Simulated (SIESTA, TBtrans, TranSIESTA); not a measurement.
# Green-function transport: N2 in line between two B chains (relaxed at zero bias, lead layers held), part 5 of 5

Wanted: T(E) and the current-voltage curve of N2 in line between two B chains (relaxed at zero bias, lead layers held). The current runs along the third cell vector; the first and last atoms are layers of the leads.

SIESTA 5.4.2, TranSIESTA 5.4.2 and TBtrans 5.4.2; PBEsol, numerical atomic orbitals (DZP), PseudoDojo norm-conserving files converted to PSML; Green functions with half-infinite leads (the session's first sound run).

So far, transmission at the Fermi level: step 5 (T(E) at 0 V) 1.25; step 7 (bias 0.1 V) 1.25; step 9 (bias 0.2 V) 1.25; step 11 (bias 0.4 V) 1.26; step 14 (bias 0.7 V) 1.29.

**17. Self-consistent junction, 0 V (run 2)**

This step: PBEsol, numerical atomic orbitals (DZP), PseudoDojo norm-conserving files converted to PSML; open system by non-equilibrium Green functions (TranSIESTA 5.4.2).

Changed here: weight 1, history 1.

Input file DEV.fdf:

```
SystemLabel DEV
NumberOfAtoms 16
NumberOfSpecies 2
%block ChemicalSpeciesLabel
  1 5 B
  2 7 N
%endblock ChemicalSpeciesLabel
LatticeConstant 1.0 Ang
%block LatticeVectors
  9.000000 0.000000 0.000000
  0.000000 9.000000 0.000000
  0.000000 0.000000 23.980000
%endblock LatticeVectors
AtomicCoordinatesFormat Ang
%block AtomicCoordinatesAndAtomicSpecies
  4.500000 4.500000 0.775000 1
  4.500000 4.500000 2.325000 1
  4.500000 4.500000 3.875000 1
  4.500000 4.500000 5.425000 1
  4.500000 4.500000 6.975000 1
  4.500000 4.500000 8.522176 1
  4.500000 4.500000 10.090143 1
  4.500000 4.500000 11.373360 2
  4.500000 4.500000 12.606649 2
  4.500000 4.500000 13.889846 1
  4.500000 4.500000 15.457827 1
  4.500000 4.500000 17.005000 1
  4.500000 4.500000 18.555000 1
  4.500000 4.500000 20.105000 1
  4.500000 4.500000 21.655000 1
  4.500000 4.500000 23.205000 1
%endblock AtomicCoordinatesAndAtomicSpecies
XC.Functional GGA
XC.Authors PBEsol
PAO.BasisSize DZP
PAO.EnergyShift 0.01 Ry
PAO.SplitNorm 0.15
Mesh.Cutoff 300 Ry
ElectronicTemperature 300 K
Spin non-polarized
MaxSCFIterations 75
SCF.MustConverge true
SCF.DM.Tolerance 0.002
SCF.H.Tolerance 0.03 eV
TS.SCF.DM.Tolerance 0.0001
TS.SCF.H.Tolerance 2.205e-04 Ry
SCF.Mixer.Method Pulay
SCF.Mixer.Weight 1.0
SCF.Mixer.History 1
WriteMullikenPop 1
%block kgrid.MonkhorstPack
  1 0 0 0.0
  0 1 0 0.0
  0 0 7 0.0
%endblock kgrid.MonkhorstPack
%block TS.Elecs
  Left
  Right
%endblock TS.Elecs
%block TS.Elec.Left
  HS ELEC.TSHS
  DM-init bulk
  chemical-potential Left
  semi-inf-direction -A3
  electrode-position 1
  bulk true
  Eta 0.0001 eV
  Out-of-core true
  tbt.Out-of-core false
%endblock TS.Elec.Left
%block TS.Elec.Right
  HS ELEC.TSHS
  DM-init bulk
  chemical-potential Right
  semi-inf-direction +A3
  electrode-position end -1
  bulk true
  Eta 0.0001 eV
  Out-of-core true
  tbt.Out-of-core false
%endblock TS.Elec.Right
%block TS.ChemPots
  Left
  Right
%endblock TS.ChemPots
%block TS.ChemPot.Left
  mu V/2
  contour.eq
    begin
      C-Left
      T-Left
    end
%endblock TS.ChemPot.Left
%block TS.Contour.C-Left
  part circle
  from -40.0 eV + V/2 to -10 kT + V/2
  points 25
  method g-legendre
%endblock TS.Contour.C-Left
%block TS.Contour.T-Left
  part tail
  from prev to inf
  points 10
  method g-fermi
%endblock TS.Contour.T-Left
%block TS.ChemPot.Right
  mu -V/2
  contour.eq
    begin
      C-Right
      T-Right
    end
%endblock TS.ChemPot.Right
%block TS.Contour.C-Right
  part circle
  from -40.0 eV - V/2 to -10 kT - V/2
  points 25
  method g-legendre
%endblock TS.Contour.C-Right
%block TS.Contour.T-Right
  part tail
  from prev to inf
  points 10
  method g-fermi
%endblock TS.Contour.T-Right
TS.Elecs.Neglect.Principal true
TS.Contours.Eq.Pole 2.5 eV
%block TS.Contours.nEq
  neq
%endblock TS.Contours.nEq
%block TS.Contour.nEq.neq
  part line
  from -|V|/2 - 5 kT to |V|/2 + 5 kT
  delta 0.02 eV
  method mid-rule
%endblock TS.Contour.nEq.neq
SaveElectrostaticPotential true
DM.UseSaveDM true
SolutionMethod transiesta
TS.Voltage 0 eV
TS.SCF.dQ.Converge false
TS.Contours.nEq.Eta 0.005 eV
```

Launch:

```console
OMP_NUM_THREADS=1 mpirun -n 2 siesta DEV.fdf > main.v0.scf0.out
```

Output:

```text
[set-up: chosen lines alone; mixer, timer, moment and ruler lines and repeats of a warning are left out throughout]
                           *  WELCOME TO SIESTA  *
reinit: Reading from file DEV.fdf
reinit: System Label: DEV
# WARNING: This information might be incomplete!
siesta: System type = chain
initatomlists: Number of atoms, orbitals, and projectors:     16   208   128
redata: Spin configuration                          = none
redata: Mesh Cutoff                                 =   300.0000 Ry
redata: Max. number of SCF Iter                     =       75
Total number of electrons:    52.000000
siesta: k-grid: Number of k-points = 4
ts: Voltage                                         =    0.0000 Volts
ts: Electronic temperature                          =  300.000000 K
ts: Solution method                                 =    BTD
ts:           >> Electrodes <<
ts: >> Left
ts:   Semi-infinite direction for electrode         = negative wrt. E3
ts:   Chemical shift                                =    0.000000 eV
ts:   Electronic temperature                        =  300.000000 K
ts:   Bulk H, S in electrode region                 =    T
ts: >> Right
ts:   Semi-infinite direction for electrode         = positive wrt. E3
ts:   Chemical shift                                =    0.000000 eV
ts:   Electronic temperature                        =  300.000000 K
ts:   Bulk H, S in electrode region                 =    T
ts:            >> Residual contour <<
ts:    Number of poles                              =   16
ts:          >> Equilibrium contour <<
 Left principal cell is perfect!
 Right principal cell is perfect!
Attempting to read DM, EDM from TSDE file... Failed...
Attempting to read DM from file... Failed...
transiesta: Initialization run using siesta
InitMesh: MESH = 96 x 96 x 250 = 2304000
InitMesh: Mesh cutoff (required, used) =   300.000   300.389 Ry
[...]
iscf     Eharris(eV)        E_KS(eV)     FreeEng(eV)     dDmax    Ef(eV) dHmax(eV)
   scf:    1    -1652.670965    -1645.317069    -1645.317753  1.947156 -6.703616  6.478208
   scf:    2     -785.274829    -1370.243431    -1370.243614  0.476452 -5.948982 86.714795
   scf:    3    -1734.231555    -1601.559296    -1601.566561  0.401430 -5.391882 32.753265
   scf:    4     -817.217617    -1400.066803    -1400.066803  0.364460 -5.866120 46.746971
   scf:    5     2220.828570     -431.975359     -431.986156  2.436319  2.034384134.884488
[... further lines left out ...]
   scf:   71    25806.550887     6380.317095     6380.317095 13.020078-56.434266384.443105
   scf:   72    28977.859486     6719.474187     6719.474187 16.373629**********761.603387
   scf:   73    28416.761059     6631.383074     6631.383074 16.377528-59.494446400.433464
   scf:   74    25809.213912     6381.255339     6381.255339 13.021698-56.443892384.497341
   scf:   75    28976.872737     6719.277980     6719.277980 16.374744**********761.583602
SCF_NOT_CONV: SCF did not converge in maximum number of steps (required).
[...]
Stopping Program from Node:    1
```

Elapsed: 96 s, on 2 MPI ranks of Arm Neoverse V1, shared host; peak memory 0.71 GiB.

No converged result was reached; the numbers in the log don't describe the system.

The fault put into the input: mixing far too strong (weight = 1.0 and history = 1).

Each new potential overshoots, so charge sloshes through the junction; a weight near 0.05 to 0.1 with Pulay or Broyden history mends it.

**18. Results**

* conductance, first run: 1.25 G₀
* largest force component left on a free atom in the relaxation shown, at its settings: 0.0187 eV/Å
* current at 0.7 V, first run: 68.6 μA

**Reading.** The junction conducts 1.25 G0 at zero bias and carries 68.6 μA at 0.7 V. The junction passes 62 % of what the lead's channels allow. At 0.7 V the self-consistent current is 1.0 times what the zero-bias transmission gives. The leads are evenly spaced chains of single atoms, an idealisation: real ones can dimerise or buckle, and some carry moments.

[Logs are printed without paths, hosts, clocks, repeated set-up lines and the standing remarks that a program may print on its own settings, such as how far it seeks lower states.]

[Hosts, paths, dates, database ids (printed as entryN), source tags and the programs' standing remarks are cut or masked in the printed files.]

[The hand estimate by Mott's formula is printed only where it lies within 25 % of the full integral.]
